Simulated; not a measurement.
# Sr2MoO4 in the K2NiF4 structure: screened interactions by constrained RPA

Wanted: U, U′ and J for a model of Sr2MoO4 in the K2NiF4 structure, with the screening inside the target bands removed.

Program: an electronic-structure code. Level of theory: LDA, without spin polarisation; plane waves, no spin–orbit coupling. Results are calculated unless marked as measured.

This account leaves out most program logs.

### 1. Set-up

The structure is tetragonal, space group I4/mmm (No. 139). Conventional cell: a = 3.978 Å, b = 3.978 Å, c = 12.806 Å, α = 90.00°, β = 90.00°, γ = 90.00°. Nearest to Sr lie 9 O at 2.43 to 2.82 Å. Nearest to Mo lie 6 O at 1.99 to 2.08 Å. Nearest to O lie 2 Mo at 1.99 Å and 4 Sr at 2.74 Å. Nearest to O lie 1 Mo at 2.08 Å and 5 Sr at 2.43 to 2.82 Å. K2NiF4 prototype, lattice guessed from radii. Farther neighbours and most contacts between anions are not listed.

This cell was built for the study (K2NiF4 prototype, lattice guessed from radii), not taken from an experiment; the compound need not form in this structure.

The cell was relaxed beforehand under PBE with U = 1.3 eV on Mo d, ortho-atomic projectors, from parallel moments.

### 2. Finding isolated groups of bands

Constrained RPA removes the screening that the model will treat itself, so the target bands must be set apart from the rest. This run gives the bands on the mesh of the screening.

input.yaml reads:

```yaml
crystal:
  lattice:
    - [-1.989247623, 1.989247623, 6.402884705]
    - [1.989247623, -1.989247623, 6.402884705]
    - [1.989247623, 1.989247623, -6.402884705]
  atoms:
    - { symbol: Sr, position: [0.35277782, 0.35277782, 0.0] }
    - { symbol: Sr, position: [0.64722218, 0.64722218, 0.0] }
    - { symbol: Mo, position: [0.0, 0.0, 0.0] }
    - { symbol: O, position: [0.0, 0.5, 0.5] }
    - { symbol: O, position: [0.5, 0.0, 0.5] }
    - { symbol: O, position: [0.162742691, 0.162742691, 0.0] }
    - { symbol: O, position: [0.837257309, 0.837257309, 0.0] }
kpoints:
  mp_grid: { grid: [7, 7, 7] }
hamiltonian:
  xc: lda
scf:
  occupations: { method: fermi_dirac, width: 0.1 }
  n_extra_bands: 16
output:
  eigenvalues: true
  hubbard:
    sites: [{ species: Mo, l: d }, { species: O, l: p }]
    band_weights: true
  write_density: true
  write_potential: true
  elf: true
  volumetric_format: npy
magnetization:
  spin_polarized: false
```

Command:

```sh
dft run input.yaml --threads 4 --pin off --max-ram 8192MiB --backend cpu --events-out ev --progress --plain --runs-dir out
```

Wall time 6 s (4 threads of Arm Neoverse V1, shared host); peak memory 0.48 GiB.

Groups of bands that stay apart from their neighbours at every point of the mesh, lie near the Fermi energy and have the count of the wanted orbitals are tried as targets.

Valence density in the ac plane of the conventional cell at fractional y = 0.000, with atoms of Sr and Mo and O within 0.2 Å of it. It is the smooth field of the valence electrons, not physical close to the nuclei.

Ten even steps from '0' (0.0 e/Å³) to '9' (6.4 e/Å³), each cell a mean:
```
87311267420158
21000000000011
21000000000012
96200000000138
64100000000025
00000000000000
10000000000001
33200000000123
23310000000233
32100000000012
00000012100000
00001389620000
00000267410000
10000000000000
33200000000123
23310000000233
32100000000023
00000000000000
11000000000001
95200000000137
85200000000036
11000000000001
32100012100023
98411489621269
```
Columns run along a (4.0 Å), rows up along c (12.8 Å), edges of the conventional cell, whose origin can differ from the input's. Atoms in or near the plane, at fractional coordinates: Sr at (0.00, 0.35), Sr at (0.00, 0.65), Mo at (0.00, 0.00), O at (0.50, 0.00), O at (0.50, 0.50), O at (0.00, 0.16), O at (0.00, 0.84).

ELF in the ac plane of the conventional cell at fractional y = 0.000, with atoms of Sr and Mo and O within 0.2 Å of it. It is the smooth field of the valence electrons, not physical close to the nuclei.

Ten even steps from '_' (0.02) to '@' (0.83), each cell a mean:
```
##%%**::++%%%%##@@%%--==####
====::..::++####**==..::--==
####**--..__......__::++**##
++%%@@##==..______::++%%@@##
%%@@@@##==..______::**%%@@%%
++++==--..__________::--==++
**++==::______________::==++
**%%@@##::__________==@@@@##
::**@@%%--________..++@@@@==
@@@@%%==....::::::..::**@@@@
++--....==##%%%%%%**::..::==
______==%%@@##++%%@@##::____
______--##@@%%##@@@@**..____
##**--..::++####**==..::==##
##@@@@**..__....____--%%@@%%
::**@@@@--________..**@@@@==
%%@@%%**..__________--##@@%%
==--::..______________..----
####**++::________..--++**##
**%%@@%%==..______::**@@@@%%
##%%@@**--________..==%%@@%%
**++==::....::::::....--++++
++++--..--**%%%%%%++::::==++
++%%##::++@@##**%%%%--==####
```
Columns run along a (4.0 Å), rows up along c (12.8 Å), edges of the conventional cell, whose origin can differ from the input's. Atoms in or near the plane, at fractional coordinates: Sr at (0.00, 0.35), Sr at (0.00, 0.65), Mo at (0.00, 0.00), O at (0.50, 0.00), O at (0.50, 0.50), O at (0.00, 0.16), O at (0.00, 0.84).

### 3. Target: t2g, bands v1 to c2 (loose bound)

Three bands of the xy, yz and zx orbitals make a small model; the other d bands and the ligand bands still screen. The screening is solved for all empty bands at once, to a loose bound.

Changes to input.yaml since step 2:

```diff
@@ -22,9 +22,7 @@
   eigenvalues: true
-  hubbard:
-    sites: [{ species: Mo, l: d }, { species: O, l: p }]
-    band_weights: true
-  write_density: true
-  write_potential: true
-  elf: true
-  volumetric_format: npy
+  crpa:
+    kmesh: [7, 7, 7]
+    target_bands: [v1, c2]
+    projections: [{ species: Mo, l: d, orbitals: [dxz, dyz, dxy] }]
+    accuracy: low
 magnetization:
```

The job ended after 27 min (4 threads; peak memory 1.6 GiB; 1.8 h of CPU time).

On average 67 % of these bands' weight lies on the d shell and 24 % on ligand p.

crpa.toml:

```text
format = "dft-crpa/5"
scheme = "band"
gauge = "projected_orbitals"
pair_densities = "all_electron"
channels = "unpolarised"
target_bands = [29, 31] # 1-based inclusive; [v1, c2]
n_wann = 3
kmesh = [7, 7, 7]
coulomb_singularity = "probe_charge" # how the value at q + G = 0 is made
n_bands = 62 # of the sum over states
n_bands_solved = 67 # n_bands and the guard bands above it
multiplets_cut = [] # where n_bands ends inside a multiplet, whose members the sum reads at an even weight
ecut_chi_ev = 136.0 # of the sum over states
n_g_chi_min = 348 # of the sum over states
n_g_chi_max = 385 # of the sum over states
occupation_method = "tetrahedron_uncorrected" # the fill of the pass's bands
window_electrons = 1.9999999999999962
eps_inv_head = 0.21329327252808847 # over all bands where the run has bounds, under no bound itself
head_ev = 0.24577408822607855 # what the value at q + G = 0 adds to the screened u_ev, u_prime_ev and u_bar_ev
gauge_min_gram_eig = 0.5800741802627916
accuracy = "low"
bounded_pairs = "on_site"
relative_bound_asked = 0.05 # of a bounded pair's interaction with itself less a negative term about q + G = 0
relative_bound = 0.03942178559931055 # the widest that a transfer ended at; inf where a lower bound tells none
atom_cut_share = 0.015862954293093222 # the most of relative_bound that the cut of the atoms' weakest response takes off q + G = 0
n_iterations_per_q = [1, 1, 1, 1, 1, 1, 1, 1, 1, 1, 1, 1, 1, 1, 1, 1, 1, 1, 1, 1, 1, 1, 1, 1, 1, 1, 1, 1, 1, 1, 1, 1, 1, 1, 1, 1, 1, 1, 1, 1, 1, 1, 1, 1, 1, 1, 1, 1, 1, 1, 1, 1, 1, 1, 1, 1, 1, 1, 1, 1, 1, 1, 1, 1, 1, 1, 1, 1, 1, 1, 1, 1, 1, 1, 1, 1, 1, 1, 1, 1, 1, 1, 1, 1, 1, 1, 1, 1, 1, 1, 1, 1, 1, 1, 1, 1, 1, 1, 1, 1, 1, 1, 1, 1, 1, 1, 1, 1, 1, 1, 1, 1, 1, 1, 1, 1, 1, 1, 1, 1, 1, 1, 1, 1, 1, 1, 1, 1, 1, 1, 1, 1, 1, 1, 1, 1, 1, 1, 1, 1, 1, 1, 1, 1, 1, 1, 1, 1, 1, 1, 1, 1, 1, 1, 1, 1, 1, 1, 1, 1, 1, 1, 1, 1, 1, 1, 1, 1, 1, 1, 1, 1, 1, 1, 1, 1, 1, 1, 1, 1, 1, 1, 1, 1, 1, 1, 1, 1, 1, 1, 1, 1, 1, 1, 1, 1, 1, 1, 1, 1, 1, 1, 1, 1, 1, 1, 1, 1, 1, 1, 1, 1, 1, 1, 1, 1, 1, 1, 1, 1, 1, 1, 1, 1, 1, 1, 1, 1, 1, 1, 1, 1, 1, 1, 1, 1, 1, 1, 1, 1, 1, 1, 1, 1, 1, 1, 1, 1, 1, 1, 1, 1, 1, 1, 1, 1, 1, 1, 1, 1, 1, 1, 1, 1, 1, 1, 1, 1, 1, 1, 1, 1, 1, 1, 1, 1, 1, 1, 1, 1, 1, 1, 1, 1, 1, 1, 1, 1, 1, 1, 1, 1, 1, 1, 1, 1, 1, 1, 1, 1, 1, 1, 1, 1, 1, 1, 1, 1, 1, 1, 1, 1, 1, 1, 1, 1, 1, 1, 1, 1, 1, 1, 1, 1, 1, 1, 1, 1, 1, 1, 1, 1, 1, 1, 1, 1, 1, 1, 1, 1, 1, 1, 1] # Sternheimer iterations of each transfer, or of the one that it is turned from
solved_q = [0, 1, 2, 3, 7, 8, 9, 10, 14, 15, 16, 20, 21, 22, 23, 26, 57, 58, 62, 64, 65, 68, 74, 75, 80, 81, 86, 87, 88, 92, 93, 94, 117, 123, 129, 130, 135, 136, 172, 178] # counted from 0 in that order: the transfers that were solved themselves
n_responses = 8125 # of points of the mesh and spins, over the transfers in solved_q
omitted_band_gap_ev = 17.895738992770198 # the levels above the bands read over the highest of their spin channel that holds electrons, at the least
largest_band_residual_ev = 4.540680532202912e-6
dielectric_floor = 0.9057052694050532 # under the dielectric matrices' eigenvalues off q + G = 0

[[shells]]
site = 2 # counted from 0, as a deck's `site` is
l = "d"
label = "4D" # of the pseudo-atomic shell
wannier_functions = [1, 2, 3] # counted from 1, as the tensor files' indices are
mr = [2, 3, 5] # each function's real harmonic by wannier90's number, 1 to 2l+1, in the order of wannier_functions

[shells.screened]
u_ev = 2.72717582637611
u_prime_ev = 2.1625694092933814
j_ev = 0.26465454910849057

[shells.screened_half_width]
u_ev = 0.046724615430773386
u_prime_ev = 0.04664915462380436
j_ev = 0.005145619252543538

[shells.bare]
v_ev = 11.004423884044584
v_prime_ev = 10.146253297458008
j_ev = 0.37511961915927877
```

```csv
shell,U (eV),U′ (eV),J (eV),bare U (eV),bare J (eV)
Mo3 d,2.73,2.16,0.26,11.00,0.38
```

### 4. Target: t2g, bands v1 to c2 (sum over bands, screening cutoff 136 eV, 60 empty bands)

Three bands of the xy, yz and zx orbitals make a small model; the other d bands and the ligand bands still screen. The screening is summed over a limited number of empty bands, which is cheaper and leaves a tail out.

Changes to input.yaml since step 3:

```diff
@@ -26,3 +26,5 @@
     projections: [{ species: Mo, l: d, orbitals: [dxz, dyz, dxy] }]
-    accuracy: low
+    accuracy: sum_over_states
+    n_empty_bands: 60
+    ecut_chi: 136
 magnetization:
```

The job ended after 11 min (4 threads; peak memory 1.7 GiB).

On average 67 % of these bands' weight lies on the d shell and 24 % on ligand p.

crpa.toml:

```text
format = "dft-crpa/5"
scheme = "band"
gauge = "projected_orbitals"
pair_densities = "all_electron"
channels = "unpolarised"
target_bands = [29, 31] # 1-based inclusive; [v1, c2]
n_wann = 3
kmesh = [7, 7, 7]
coulomb_singularity = "probe_charge" # how the value at q + G = 0 is made
n_bands = 89 # of the sum over states
n_bands_solved = 94 # n_bands and the guard bands above it
multiplets_cut = [{ ik = 62, bands_in_whole_multiplets = 88, multiplet_ends_at = 90 }, { ik = 337, bands_in_whole_multiplets = 88, multiplet_ends_at = 90 }] # where n_bands ends inside a multiplet, whose members the sum reads at an even weight
ecut_chi_ev = 136.0 # of the sum over states
n_g_chi_min = 348 # of the sum over states
n_g_chi_max = 385 # of the sum over states
occupation_method = "tetrahedron_uncorrected" # the fill of the pass's bands
window_electrons = 1.9999999999999967
eps_inv_head = 0.21388241566439553 # over all bands where the run has bounds, under no bound itself
head_ev = 0.24644843640170422 # what the value at q + G = 0 adds to the screened u_ev, u_prime_ev and u_bar_ev
gauge_min_gram_eig = 0.5800741802454371
accuracy = "sum_over_states" # no bound

[[shells]]
site = 2 # counted from 0, as a deck's `site` is
l = "d"
label = "4D" # of the pseudo-atomic shell
wannier_functions = [1, 2, 3] # counted from 1, as the tensor files' indices are
mr = [2, 3, 5] # each function's real harmonic by wannier90's number, 1 to 2l+1, in the order of wannier_functions

[shells.screened]
u_ev = 2.8106676173277756
u_prime_ev = 2.18412425192184
j_ev = 0.29243091645356306

[shells.bare]
v_ev = 11.004423883570494
v_prime_ev = 10.146253297117118
j_ev = 0.37511961918751496
```

```csv
shell,U (eV),U′ (eV),J (eV),bare U (eV),bare J (eV)
Mo3 d,2.81,2.18,0.29,11.00,0.38
```

### 5. Target: tried as t2g, bands v1 to c2 (tighter bound)

This window is tried by its count of bands; whether the orbitals span it shows in the run. The bound on the screening is tightened.

Changes to input.yaml since step 4:

```diff
@@ -26,5 +26,3 @@
     projections: [{ species: Mo, l: d, orbitals: [dxz, dyz, dxy] }]
-    accuracy: sum_over_states
-    n_empty_bands: 60
-    ecut_chi: 136
+    accuracy: medium
 magnetization:
```

Elapsed: 15 min, on 4 threads; peak memory 1.6 GiB.

The run was stopped unfinished when the time set aside for it ran out, so what it printed is not taken as a result.

### 6. Side by side

```csv
target,settings,U(Mo) (eV),J (eV),U over bare U,CPU time
t2g,loose bound,2.73,0.26,0.25,1.8 h
t2g,"sum over bands, screening cutoff 136 eV, 60 empty bands",2.81,0.29,0.26,41 min
```

### 7. Results

```
U(Mo), t2g : 2.73 eV
J(Mo), t2g : 0.265 eV
```

**Reading.** For Mo in Sr2MoO4 in the K2NiF4 structure the t2g model has U = 2.73 eV and J = 0.26 eV. In the t2g model screening cuts U from 11.0 to 2.73 eV, while J keeps 71 % of its bare value, since exchange moves no net charge and is hard to screen. The plain sum over bands gives 2.81 eV, +3 % from the bounded value, at 0.39 times its CPU time. The open shell is treated without spin polarisation, as is usual for a model's starting point; a magnetic state would screen otherwise. The values are static and belong to projected orbitals on a coarse mesh, with which they are not converged; they are not the U of linear response. The cell was built from a prototype and relaxed; a distortion that needs a larger cell, or another structure that the compound may prefer, is not captured.

[Logs and program files are shortened in this print: banners, set-up blocks, solver, clock and traceback lines can be left out without a mark of their own.]

[Logs are printed without paths, hosts, clocks, repeated set-up lines and the standing remarks that a program may print on its own settings, such as how far it seeks lower states.]

[Hosts, paths, dates, database ids (printed as entryN), source tags and the programs' standing remarks are cut or masked in the printed files.]

[Where a cell is said to come from a database of computed structures, the database is the Materials Project.]
